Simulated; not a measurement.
# KCaF3 (model cell, started as cubic perovskite with Ca in the octahedra): a soft mode frozen in, part 2 of 3

Aim: this structure of KCaF3 (model cell, started as cubic perovskite with Ca in the octahedra) is to be tested for unstable modes, and one is followed downhill.

DFT LDA, scalar-relativistic, plane waves, PAW.

So far, highest frequency on the path or at a solved wavevector (cm⁻¹): step 2 (phonons on a q mesh) 556. Also lowest frequency on the path (cm⁻¹): step 2 -113.

The structure was built from a prototype and need not be the compound's stable phase.

### 4. The mode frozen in, largest atomic shift 0.6 Å

The atoms are moved along the unstable eigenvector, the largest shift by 0.6 Å, with the cell fixed.

The input, input.yaml:

```yaml
crystal:
  lattice:
    - [0.0, -4.3207109843, -4.3207109843]
    - [0.0, -4.3207109843, 4.3207109843]
    - [-8.6414219686, -4.3207109843, 0.0]
  atoms:
    - { symbol: K, position: [0.5, 0.5, 0.0] }
    - { symbol: K, position: [0.0, 0.0, 0.0] }
    - { symbol: K, position: [0.25, 0.25, 0.5] }
    - { symbol: K, position: [0.75, 0.75, 0.5] }
    - { symbol: Ca, position: [0.375, 0.875, 0.25] }
    - { symbol: Ca, position: [0.875, 0.375, 0.25] }
    - { symbol: Ca, position: [0.125, 0.625, 0.75] }
    - { symbol: Ca, position: [0.625, 0.125, 0.75] }
    - { symbol: F, position: [0.0555669828, 0.0555669828, 0.25] }
    - { symbol: F, position: [0.6944330172, 0.6944330172, 0.25] }
    - { symbol: F, position: [0.9444330172, 0.9444330172, 0.75] }
    - { symbol: F, position: [0.3055669828, 0.3055669828, 0.75] }
    - { symbol: F, position: [0.1944330172, 0.5555669828, 0.25] }
    - { symbol: F, position: [0.5555669828, 0.1944330172, 0.25] }
    - { symbol: F, position: [0.8055669828, 0.4444330172, 0.75] }
    - { symbol: F, position: [0.4444330172, 0.8055669828, 0.75] }
    - { symbol: F, position: [0.25, 0.75, 0.5] }
    - { symbol: F, position: [0.75, 0.25, 0.5] }
    - { symbol: F, position: [0.0, 0.5, 1.0] }
    - { symbol: F, position: [0.5, 0.0, 1.0] }
kpoints:
  mp_grid: { grid: [4, 4, 4] }
hamiltonian:
  xc: lda
scf:
  occupations: { method: gaussian, width: 0.02 }
output:
  forces: true
  stress: true
  eigenvalues: true
```

Started as:

```console
$ dft run input.yaml --threads 4 --pin off --max-ram 14336MiB --backend cpu --events-out ev --progress --plain --runs-dir out
```

Numbers of over 12 decimals in the logs are rounded to 6 here.

What it wrote:

```text
[...]
Crystal: 20 atoms, lattice volume = 322.646 Å³
Basis set: ecut = 420 eV, 6309 PW (Γ)
Bands: 100, of which v1, the nominal top of the filled ones, is band 80 counted from 1 (79 counted from 0)
Symmetry: 16 space group operations
[...]
k-points: 13 of 64
[...]
k-point 0: bands = [... 76 lower, 1.4129, 1.4129, 1.4412, 1.4412, 7.9098, 9.8036, 10.2919, 10.2919, ... 9 higher]
  k-point 1: bands = [... 76 lower, 1.4140, 1.4140, 1.4405, 1.4405, 8.1147, 9.3462, 10.3644, 10.3644, ... 9 higher]
  k-point 2: bands = [... 76 lower, 1.4156, 1.4156, 1.4418, 1.4418, 8.6435, 8.6611, 10.4603, 10.4603, ... 9 higher]
  k-point 12: bands = [... 76 lower, 1.2090, 1.2090, 1.3521, 1.3521, 10.3493, 10.3493, 10.4676, 10.4676, ... 9 higher]
[key lines of the parts left out:]
SCF converged after 8 iterations
Free energy (F): -22636.990254 eV
Fermi energy:    4.675792 eV
P = ⅓ Tr σ = -2.1219 GPa (-21.219 kbar)
```

The job ended after 7.1 s (4 threads of Arm Neoverse V1, shared host; peak memory 1.1 GiB; 28 s of CPU time).

Numbers from this step:

- pressure: -2.122 GPa
- gap on the k-mesh: 6.468 eV
- energy from the undistorted cell: -24.02 meV/atom

The energy, extrapolated to zero smearing, is -24.02 meV/atom against the undistorted cell.

The run ends at a pressure of -2.12 GPa, with forces up to 0.095 eV/Å.

### 5. Energy along the mode, all amplitudes (two of the runs are shown above)

An imaginary frequency means negative curvature, so the energy should fall and then rise again as anharmonic terms take over.

This step gave:

```
depth at the lowest point sampled  : 24.02 meV/atom
largest atomic shift at that point : 0.6 Å
```

The energy from the parent by largest atomic shift:

```csv
largest atomic shift (Å),energy from the parent (meV/atom)
0.000,0
0.040,-0.279
0.080,-1.11
0.140,-3.31
0.220,-7.71
0.320,-14.5
0.450,-22.6
0.600,-24.0
```

Displacement at unit largest shift by atom:

```csv
atom,x (Å),y (Å),z (Å),size
K1,0.00,0.00,0.00,0.00
K2,0.00,0.00,0.00,0.00
K3,0.00,0.00,0.00,0.00
K4,0.00,0.00,0.00,0.00
Ca5,0.00,0.00,0.00,0.00
Ca6,0.00,0.00,0.00,0.00
Ca7,0.00,0.00,0.00,0.00
Ca8,0.00,0.00,0.00,0.00
F9,0.00,1.00,0.00,1.00
F10,0.00,-1.00,0.00,1.00
F11,0.00,-1.00,0.00,1.00
F12,0.00,1.00,0.00,1.00
F13,0.00,0.00,-1.00,1.00
F14,0.00,0.00,1.00,1.00
F15,0.00,0.00,1.00,1.00
F16,0.00,0.00,-1.00,1.00
F17,0.00,0.00,0.00,0.00
F18,0.00,0.00,0.00,0.00
F19,0.00,0.00,0.00,0.00
F20,0.00,0.00,0.00,0.00
```

The lowest of the steps tried is the last one, at 0.6 Å, 24.0 meV/atom below the parent; the bottom of the well need not coincide with a step.

### 6. Relaxation from the frozen mode

Starting from the lowest point found, all atoms and the cell are let go, so that strain and other modes of the same symmetry can join in.

input.yaml, as its differences from that of step 4:

```diff
@@ -31,3 +31,3 @@
 scf:
-  occupations: { method: gaussian, width: 0.02 }
+  occupations: { method: fixed }
 output:
@@ -36 +36,10 @@
   eigenvalues: true
+  write_density: true
+  write_potential: true
+  elf: true
+  volumetric_format: npy
+relax:
+  adjacent_minimum: "off"
+  f_tol: 0.002
+  max_steps: 120
+  cell: { stress_tol: 0.03 }
```

What it wrote:

```text
[...]
Crystal: 20 atoms, lattice volume = 322.646 Å³
Basis set: ecut = 420 eV, 6309 PW (Γ)
Bands: 100, of which v1, the nominal top of the filled ones, is band 80 counted from 1 (79 counted from 0)
Symmetry: 16 space group operations
[...]
k-points: 13 of 64
[...]
SCF iter   1: F=—  HF=-22637.197791 eV  |F-HF|=—  |Δ(HF+E_count)|=         —  Δρ=1.77e-2  dr2=7.36e-1  ethr=1.77e-3  ⟨swp⟩=5.2  Hψ=4481  notcnv=0  defer=230
[...]
SCF iter   7: F=-22636.990254 eV  HF=-22636.990254 eV  |F-HF|=1.74e-8  |Δ(HF+E_count)|=   1.22e-6  Δρ=4.91e-6  dr2=8.73e-8  ethr=6.25e-11  ⟨swp⟩=16.9  Hψ=12192  notcnv=0
SCF 1 converged in 7 iterations: F = -22636.990254 eV  dr2 = 8.73e-8
[...]
relax step   1: F+E_penalty+E_count = -22636.99025414 eV  Δ(F+E_penalty+E_count) = +0.000e0 eV  max|allowed force component| = 9.450e-2 eV/Å  Δτ_max = 0.0000 Å  P = -2.122 GPa  Ω = 322.646 Å³  (7 SCF iters, dr2 threshold 1.00e-7 eV, accepted)
Crystal: 20 atoms, lattice volume = 310.406 Å³
Basis set: ecut = 420 eV, 6085 PW (Γ)
[...]
iter 1 solved again at ethr=3.70e-5 eV; its pass at ethr=3.10e-3 eV (dr2=5.92e-2 eV) is discarded
[...]
SCF iter   7: F=-22637.186114 eV  HF=-22637.186114 eV  |F-HF|=3.59e-8  |Δ(HF+E_count)|=   8.61e-7  Δρ=6.72e-6  dr2=1.23e-7  ethr=1.25e-9  ⟨swp⟩=9.0  Hψ=8508  notcnv=0
SCF 2 converged in 7 iterations: F = -22637.186114 eV  dr2 = 1.23e-7
relax step   2: F+E_penalty+E_count = -22637.18611377 eV  Δ(F+E_penalty+E_count) = -1.959e-1 eV  max|allowed force component| = 4.000e-2 eV/Å  Δτ_max = 0.0199 Å  P = +0.078 GPa  Ω = 310.406 Å³  energy of the carried Pulay correction = +4.907e-2 eV  (7 SCF iters, dr2 threshold 2.00e-6 eV, accepted)
Crystal: 20 atoms, lattice volume = 309.728 Å³
Basis set: ecut = 420 eV, 6089 PW (Γ)
[...]
SCF iter   5: F=-22637.203097 eV  HF=-22637.203097 eV  |F-HF|=2.81e-7  |Δ(HF+E_count)|=   4.95e-8  Δρ=1.46e-5  dr2=4.71e-7  ethr=1.25e-9  ⟨swp⟩=15.0  Hψ=10314  notcnv=0
SCF 3 converged in 5 iterations: F = -22637.203097 eV  dr2 = 4.71e-7
relax step   3: F+E_penalty+E_count = -22637.20309664 eV  Δ(F+E_penalty+E_count) = -1.698e-2 eV  max|allowed force component| = 6.066e-3 eV/Å  Δτ_max = 0.0005 Å  P = +0.103 GPa  Ω = 309.728 Å³  energy of the carried Pulay correction = +5.185e-2 eV  (5 SCF iters, dr2 threshold 2.00e-6 eV, accepted)
[...]
relax step   4: F+E_penalty+E_count = -22637.20127299 eV  Δ(F+E_penalty+E_count) = +1.824e-3 eV  max|allowed force component| = 2.314e-3 eV/Å  Δτ_max = 0.0023 Å  P = -0.005 GPa  Ω = 310.243 Å³  energy of the carried Pulay correction = +4.974e-2 eV  (5 SCF iters, dr2 threshold 9.32e-8 eV, accepted)
[...]
relax step   5: F+E_penalty+E_count = -22637.20124582 eV  Δ(F+E_penalty+E_count) = +2.717e-5 eV  max|allowed force component| = 6.961e-4 eV/Å  Δτ_max = 0.0016 Å  P = +0.005 GPa  Ω = 310.252 Å³  energy of the carried Pulay correction = +4.970e-2 eV  (7 SCF iters, accepted)
[...]
relax step   6: F+E_penalty+E_count = -22637.16604784 eV  Δ(F+E_penalty+E_count) = +3.520e-2 eV  max|allowed force component| = 6.969e-4 eV/Å  Δτ_max = 0.0000 Å  P = -0.226 GPa  Ω = 310.252 Å³  stress off target by 3.05e-1 GPa  SCF on the basis re-selected at this cell (its energy is not comparable with the rows above)  (7 SCF iters)
[...]
relax step   7: F+E_penalty+E_count = -22637.17250903 eV  Δ(F+E_penalty+E_count) = -6.461e-3 eV  max|allowed force component| = 6.966e-4 eV/Å  Δτ_max = 0.0064 Å  P = -0.004 GPa  Ω = 309.000 Å³  energy of the carried Pulay correction = +5.075e-3 eV  (5 SCF iters, dr2 threshold 2.33e-7 eV, accepted)
[...]
relax step   8: F+E_penalty+E_count = -22637.16786201 eV  Δ(F+E_penalty+E_count) = +4.647e-3 eV  max|allowed force component| = 7.426e-4 eV/Å  Δτ_max = 0.0000 Å  P = -0.022 GPa  Ω = 309.000 Å³  stress off target by 3.09e-2 GPa  SCF on the basis re-selected at this cell (its energy is not comparable with the rows above)  (6 SCF iters)
[...]
relax step   9: F+E_penalty+E_count = -22637.16842416 eV  Δ(F+E_penalty+E_count) = -5.622e-4 eV  max|allowed force component| = 1.069e-4 eV/Å  Δτ_max = 0.0010 Å  P = -0.001 GPa  Ω = 308.868 Å³  energy of the carried Pulay correction = +5.424e-4 eV  (5 SCF iters, dr2 threshold 2.39e-9 eV, accepted)
[...]
SCF iter   1: F=—  HF=-22637.167969 eV  |F-HF|=—  |Δ(HF+E_count)|=         —  Δρ=5.18e-6  dr2=1.26e-8  ethr=6.92e-8  ⟨swp⟩=3.5  Hψ=7861  notcnv=0  defer=234
eigensolver tolerance schedule: the retry pair's looser diagonalisation over-reported the residual by 8777.52 of it (diagonalisation noise at 0.24 of the residual, at the tolerance the schedule requests for it); recorded, not acted on — ethr = c·dr2/N_el stays at c = 1.0e-1
[...]
SCF iter   2: F=—  HF=-22637.167876 eV  |F-HF|=—  |Δ(HF+E_count)|=   9.29e-5  Δρ=2.32e-6  dr2=4.53e-9  ethr=7.89e-12  ⟨swp⟩=2.5  Hψ=2346  notcnv=0  defer=228
[...]
SCF iter   4: F=-22637.167876 eV  HF=-22637.167876 eV  |F-HF|=1.09e-11  |Δ(HF+E_count)|=  1.13e-10  Δρ=6.87e-8  dr2=1.64e-11  ethr=1.00e-12  ⟨swp⟩=15.1  Hψ=9467  notcnv=0
SCF 10 converged in 4 iterations: F = -22637.167876 eV  dr2 = 1.64e-11
relax step  10: F+E_penalty+E_count = -22637.16787562 eV  Δ(F+E_penalty+E_count) = +5.485e-4 eV  max|allowed force component| = 1.038e-4 eV/Å  Δτ_max = 0.0000 Å  P = -0.002 GPa  Ω = 308.868 Å³  stress off target by 3.90e-3 GPa  SCF on the basis re-selected at this cell (its energy is not comparable with the rows above)  (4 SCF iters)
[...]
SCF converged after 4 iterations
Free energy (F): -22637.167876 eV
[...]
Internal energy: -22637.167876 eV  (E = F + TS)
E sigma→0 (E₀):  -22637.167876 eV
Fermi energy:    1.834660 eV
[...]
--- Forces (eV/Å), atoms counted from 1 ---
  atom   1  K      0.00000000     0.00000000     0.00000000
  atom   2  K     -0.00000000    -0.00000000     0.00000000
  atom   3  K      0.00000000    -0.00000000    -0.00000000
  atom   4  K     -0.00000000     0.00000000     0.00000000
  atom   5  Ca    -0.00008840     0.00000000    -0.00000000
  atom   6  Ca    -0.00008840     0.00000000     0.00000000
  atom   7  Ca     0.00008840    -0.00000000    -0.00000000
  atom   8  Ca     0.00008840    -0.00000000     0.00000000
  atom   9  F      0.00004050     0.00010384     0.00000000
  atom  10  F      0.00004050    -0.00010384    -0.00000000
  atom  11  F     -0.00004050    -0.00010384     0.00000000
  atom  12  F     -0.00004050     0.00010384     0.00000000
  atom  13  F      0.00004050    -0.00000000    -0.00010384
  atom  14  F      0.00004050     0.00000000     0.00010384
  atom  15  F     -0.00004050     0.00000000     0.00010384
  atom  16  F     -0.00004050    -0.00000000    -0.00010384
  atom  17  F     -0.00000000     0.00000000     0.00000000
  atom  18  F      0.00000000    -0.00000000    -0.00000000
  atom  19  F      0.00000000     0.00000000    -0.00000000
  atom  20  F      0.00000000    -0.00000000     0.00000000
  max |Σ_I F_I| component: 1.73e-18 eV/Å
--- Stress (GPa, compression-positive) ---
        0.000494       0.000000      -0.000000
        0.000000      -0.003902      -0.000000
       -0.000000      -0.000000      -0.003902
  P = ⅓ Tr σ = -0.0024 GPa (-0.024 kbar)
--- Band table (eV; the first three rows and the last of 13) ---
  k-point 0: bands = [... 76 lower, 1.8106, 1.8106, 1.8347, 1.8347, 8.4882, 10.2839, 10.6992, 10.6992, ... 16 higher]
  k-point 1: bands = [... 76 lower, 1.8113, 1.8113, 1.8341, 1.8341, 8.6933, 9.8888, 10.7689, 10.7689, ... 16 higher]
  k-point 2: bands = [... 76 lower, 1.8119, 1.8119, 1.8339, 1.8339, 9.2128, 9.2386, 10.8604, 10.8604, ... 16 higher]
  k-point 12: bands = [... 76 lower, 1.6193, 1.6193, 1.6882, 1.6882, 10.9587, 10.9587, 11.0767, 11.0767, ... 16 higher]
--- Relaxed structure (7 steps of the walk, 7 accepted, 3 SCFs on fresh bases) ---
  F+E_penalty+E_count = -22637.16787562 eV   max|allowed force component| = 1.038e-4 eV/Å   (the final SCF, on the basis selected at the relaxed cell)
  cell:  # Å, volume = 308.8678 Å³
    - [0, -4.203901, -4.203901]
    - [0, -4.203901, 4.203901]
    - [-8.738517, -4.203901, 0]
  atoms:
    - { symbol: K, position: [0.5, 0.5, 0] }
    - { symbol: K, position: [0, 0, 0] }
    - { symbol: K, position: [0.25, 0.25, 0.5] }
    - { symbol: K, position: [0.75, 0.75, 0.5] }
    - { symbol: Ca, position: [0.374953, 0.874953, 0.250093] }
    - { symbol: Ca, position: [0.874953, 0.374953, 0.250093] }
    - { symbol: Ca, position: [0.125047, 0.625047, 0.749907] }
    - { symbol: Ca, position: [0.625047, 0.125047, 0.749907] }
    - { symbol: F, position: [0.052739, 0.052739, 0.250203] }
    - { symbol: F, position: [0.697058, 0.697058, 0.250203] }
    - { symbol: F, position: [0.947261, 0.947261, 0.749797] }
    - { symbol: F, position: [0.302942, 0.302942, 0.749797] }
    - { symbol: F, position: [0.197058, 0.552739, 0.250203] }
    - { symbol: F, position: [0.552739, 0.197058, 0.250203] }
    - { symbol: F, position: [0.802942, 0.447261, 0.749797] }
    - { symbol: F, position: [0.447261, 0.802942, 0.749797] }
    - { symbol: F, position: [0.25, 0.75, 0.5] }
    - { symbol: F, position: [0.75, 0.25, 0.5] }
    - { symbol: F, position: [0.0, 0.5, 1.0] }
    - { symbol: F, position: [0.5, 0.0, 1.0] }
```

Run time: 85 s. Hardware: 4 threads; peak memory 1.1 GiB; 5.6 min of CPU time.

Relaxation path:

```csv
step,energy less that of the first step (eV),largest force component (eV/Å),pressure (GPa),volume (Å³)
1,0.0000,0.0945,-2.12,322.65
2,-0.1959,0.0400,0.08,310.41
3,-0.2128,0.0061,0.10,309.73
4,-0.2110,0.0023,-0.01,310.24
5,-0.2110,0.0007,0.00,310.25
6*,-0.1758,0.0007,-0.23,310.25
7,-0.1823,0.0007,0.00,309.00
8*,-0.1776,0.0007,-0.02,309.00
9,-0.1782,0.0001,0.00,308.87
10*,-0.1776,0.0001,0.00,308.87
```

Relaxation steps marked * repeat the geometry before them on a plane-wave basis chosen anew for their cell, so energy and pressure can jump there.

The run keeps the 16 symmetry operations that it works with, so distortions that break them were not tested.

```csv
"conventional cell, symmetrised",before,after,change
a (Å),6.110,5.945,-2.7 %
b (Å),6.110,5.945,-2.7 %
c (Å),17.283,17.477,+1.1 %
volume (Å³/atom),16.13,15.44,-4.3 %
```

The atoms that moved most (Å, as changes of fractional coordinates times the final cell):

```csv
atom,dx,dy,dz,length
F14,-0.002,0.000,0.023,0.023
F9,-0.002,0.023,0.000,0.023
F13,-0.002,0.000,-0.023,0.023
F16,0.002,0.000,-0.023,0.023
F15,0.002,0.000,0.023,0.023
F11,0.002,-0.023,0.000,0.023
F10,-0.002,-0.023,0.000,0.023
F12,0.002,0.023,0.000,0.023
```

The relaxed structure:

```xyz
20
Lattice="0.0000 -4.2039 -4.2039 0.0000 -4.2039 4.2039 -8.7385 -4.2039 0.0000" Properties=species:S:1:pos:R:3 pbc="T T T"
K     0.0000   -4.2039    0.0000
K     0.0000    0.0000    0.0000
K    -4.3693   -4.2039    0.0000
K    -4.3693   -8.4078    0.0000
Ca   -2.1854   -6.3059    2.1020
Ca   -2.1854   -6.3059   -2.1020
Ca   -6.5531   -6.3059    2.1020
Ca   -6.5531   -6.3059   -2.1020
F    -2.1864   -1.4952    0.0000
F    -2.1864   -6.9126    0.0000
F    -6.5521  -11.1165    0.0000
F    -6.5521   -5.6991    0.0000
F    -2.1864   -4.2039    1.4952
F    -2.1864   -4.2039   -1.4952
F    -6.5521   -8.4078   -1.4952
F    -6.5521   -8.4078    1.4952
F    -4.3693   -6.3059    2.1020
F    -4.3693   -6.3059   -2.1020
F    -8.7385   -6.3059    2.1020
F    -8.7385   -6.3059   -2.1020
```

This step gave:

```yaml
pressure: -0.002437 GPa
gap_on_the_k_mesh: 6.654 eV
volume_per_atom: 15.44 Å³
```

(Part 2 of 3 ends here.)

[Logs are printed without paths, hosts, clocks, repeated set-up lines and the standing remarks that a program may print on its own settings, such as how far it seeks lower states.]

[Hosts, paths, dates, database ids (printed as entryN), source tags and the programs' standing remarks are cut or masked in the printed files.]
